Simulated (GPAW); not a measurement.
# Screening of a field by Mo2NO2 MXene monolayer, part 2 of 2

Aim: the dipole that a field along the normal induces in Mo2NO2 MXene monolayer.

GPAW 26.7.0; GPAW, PAW setups; layer in a repeated cell with vacuum, relaxation of atoms and in-plane cell (the session's first sound run).

So far. Step 8 (Field on): The dipole is now 0.0245 e Å, against -3.3e-4 in the run without a field.

## Step 9: In a field

Level of this step: GPAW, PAW setups; slab in vacuum (GPAW).

The input, run.py:

```python
import json
import numpy as np
from ase import Atoms
from gpaw import GPAW, PW
from gpaw.external import ConstantElectricField

slab = Atoms(
    ['O', 'Mo', 'N', 'Mo', 'O'],
    positions=[
        [-0.00000, 1.62434, 8.00000],
        [1.40673, 0.81218, 9.23244],
        [0.00000, 0.00000, 10.69614],
        [-0.00000, 1.62434, 12.15984],
        [1.40673, 0.81218, 13.39228]],
    cell=[[2.81345, -0.0, 0.0], [-1.40673, 2.43652, 0.0], [0.0, 0.0, 21.3923]],
    pbc=[True, True, False])

slab.calc = GPAW(mode=PW(500), xc='PBE', kpts={'size': (12, 12, 1), 'gamma': True},
                 occupations={'name': 'fermi-dirac', 'width': 0.05}, nbands='160%',
                 convergence={'density': 1e-05}, maxiter=200,
                 poissonsolver={'dipolelayer': 'xy'},
                 external=ConstantElectricField(0.2, [0, 0, 1]),
                 symmetry={'tolerance': 1e-3}, txt='slab.txt')
result = {}
energy = slab.get_potential_energy()
fermi = slab.calc.get_fermi_level()
v = slab.calc.get_electrostatic_potential().mean((0, 1)) - fermi
n = slab.calc.get_pseudo_density().mean((0, 1))
L = slab.cell[2, 2]
z = np.arange(len(v)) * L / len(v)
low, high = slab.positions[:, 2].min(), slab.positions[:, 2].max()
below, above = np.interp([low - 5.8, high + 5.8], z, v)
slopes = [np.interp(x, z, np.gradient(v, z)) for x in (low - 5.8, high + 5.8)]
eps = np.array([[slab.calc.get_eigenvalues(k, s) for k in range(len(slab.calc.get_ibz_k_points()))]
                for s in range(slab.calc.get_number_of_spins())]) - fermi
top, bottom = eps[eps < 0].max(), eps[eps > 0].min()
dipole = slab.get_dipole_moment()[2]
print(f'energy {energy:.4f} eV, Fermi level {fermi:.4f} eV, dipole {dipole:.5f} e A')
print(f'potential 5.8 A off the faces, from the Fermi level: lower {below:.4f} eV, upper {above:.4f} eV')
print(f'slope of the potential there: lower {slopes[0]:.5f}, upper {slopes[1]:.5f} eV/A')
print(f'nearest levels on the mesh: {top:.4f} and {bottom:.4f} eV')
print('magnetic moment', round(slab.get_magnetic_moment(), 3))
result.update(energy=energy, fermi=fermi, dipole=dipole, below=below, above=above, slopes=slopes, edges=[top, bottom],
              z=z.tolist(), v=v.tolist(), n=n.tolist(), positions=slab.positions.tolist(),
              forces=slab.get_forces(apply_constraint=False).tolist(), moments=slab.get_magnetic_moments().tolist())
json.dump(result, open('result.json', 'w'))
```

Run with:

```
> OMP_NUM_THREADS=1 OPENBLAS_NUM_THREADS=1 python run.py
```

Output:

```text
energy -44.8604 eV, Fermi level -0.6476 eV, dipole 0.04909 e A
potential 5.8 A off the faces, from the Fermi level: lower 7.6417 eV, upper 6.3458 eV
slope of the potential there: lower 0.00083, upper -0.00083 eV/A
nearest levels on the mesh: -0.0190 and 0.0078 eV
magnetic moment 0.0
```

Run time: 3.9 min. Hardware: 1 thread of Arm Neoverse V1, shared host; peak memory 0.45 GiB.

The electrostatic potential energy of an electron (without an applied field's), less the Fermi level, planar mean oscillates, so the rows of the table below give means over windows of 1.81 Å about each position, cut where the curve ends. Its maxima inside the range that stand out by 2 % of the span (Å: eV): 8.4: -8.24, 10.2: -5.92, 11.2: -6.11, 13.0: -9.14. Its minima: 8.0: -11.9, 9.3: -30.1, 10.7: -14.8, 12.1: -30.7, 13.4: -12.9.

Table of electrostatic potential energy of an electron (without an applied field's), less the Fermi level, planar mean by z; means over each step:

| z (Å) | electrostatic potential energy of an electron (without an applied field's), less the Fermi level, planar mean (eV) |
| --- | --- |
| 0.91 | 7.57 |
| 2.71 | 7.64 |
| 4.52 | 7.64 |
| 6.33 | 7.38 |
| 8.14 | -8.51 |
| 9.95 | -16.0 |
| 11.76 | -17.8 |
| 13.57 | -4.54 |
| 15.38 | 6.27 |
| 17.20 | 6.34 |
| 19.00 | 6.35 |
| 20.81 | 6.40 |

The dipole is now 0.0491 e Å, against -3.3e-4 in the run without a field.

## Step 10: Field on

Changes to run.py since step 9:

```diff
@@ -21,3 +21,3 @@
                  poissonsolver={'dipolelayer': 'xy'},
-                 external=ConstantElectricField(0.2, [0, 0, 1]),
+                 external=ConstantElectricField(0.3, [0, 0, 1]),
                  symmetry={'tolerance': 1e-3}, txt='slab.txt')
```

Output:

```text
energy -44.8666 eV, Fermi level -0.6484 eV, dipole 0.07365 e A
potential 5.8 A off the faces, from the Fermi level: lower 7.9671 eV, upper 6.0231 eV
slope of the potential there: lower 0.00083, upper -0.00083 eV/A
nearest levels on the mesh: -0.0189 and 0.0078 eV
magnetic moment 0.0
```

The job ended after 4.2 min (1 thread; peak memory 0.45 GiB).

The dipole is now 0.0736 e Å, against -3.3e-4 in the run without a field.

## Step 11: The series

The members are put on one axis.

This step: induced dipole against applied field (GPAW 26.7.0).

The dipole along the normal by field:

| field (V/Å) | dipole along the normal (e·Å) |
| --- | --- |
| -0.200 | -0.0491 |
| -0.100 | -0.0245 |
| -0.050 | -0.0123 |
| 0.000 | -3.3e-4 |
| 0.050 | 0.0123 |
| 0.100 | 0.0245 |
| 0.200 | 0.0491 |
| 0.300 | 0.0736 |

## Step 12: A changed run

One more run, with changed settings.

This step: GPAW, PAW setups; slab in vacuum (GPAW 26.7.0).

Changes to run.py since step 10:

```diff
@@ -4,3 +4,2 @@
 from gpaw import GPAW, PW
-from gpaw.external import ConstantElectricField
 
@@ -19,5 +18,4 @@
                  occupations={'name': 'fermi-dirac', 'width': 0.05}, nbands='160%',
-                 convergence={'density': 1e-05}, maxiter=200,
+                 convergence={'density': 1e-05}, maxiter=3,
                  poissonsolver={'dipolelayer': 'xy'},
-                 external=ConstantElectricField(0.3, [0, 0, 1]),
                  symmetry={'tolerance': 1e-3}, txt='slab.txt')
```

Output:

```text
gpaw.KohnShamConvergenceError
```

Run time: 17 s. Hardware: 1 thread; peak memory 0.22 GiB.

No converged result was reached; the numbers in the log don't describe the system.

The fault put into the input: too few SCF iterations (maxiter = 3).

## Step 13: Outcome

```
work function, upper and lower face            : 6.997 and 6.989 eV
dipole along the normal                        : -3.3e-4 e Å
induced dipole per field                       : 0.245 e Å per V/Å
out-of-plane polarisability per area, α/(ε0 A) : 6.48 Å
```

What this shows: The field induces 0.245 e Å per V/Å, a polarisable thickness α/(ε0 A) of 6.48 Å beside 5.39 Å between the outermost nuclei. A perfect conductor would give the distance between its two image planes; a dielectric of thickness t gives t(1 - 1/ε). The induced dipole is linear in the field over this range. The starting lattice was a guess from atomic radii; the relaxation moved it by -5 %. The small printed dipole stands for a step of 8.8 meV from the lower to the upper face, and the probes find 8.2 meV; values this small are near the numerical noise of both. The cell holds an odd number of electrons, so without spin polarisation it must come out metallic and without a moment, whatever its true state. The layer's cell and atoms come from the relaxation; spin-orbit coupling and temperature are left out.

[Logs are printed without paths, hosts, clocks, repeated set-up lines and the standing remarks that a program may print on its own settings, such as how far it seeks lower states.]

[Hosts, paths, dates, database ids (printed as entryN), source tags and the programs' standing remarks are cut or masked in the printed files.]
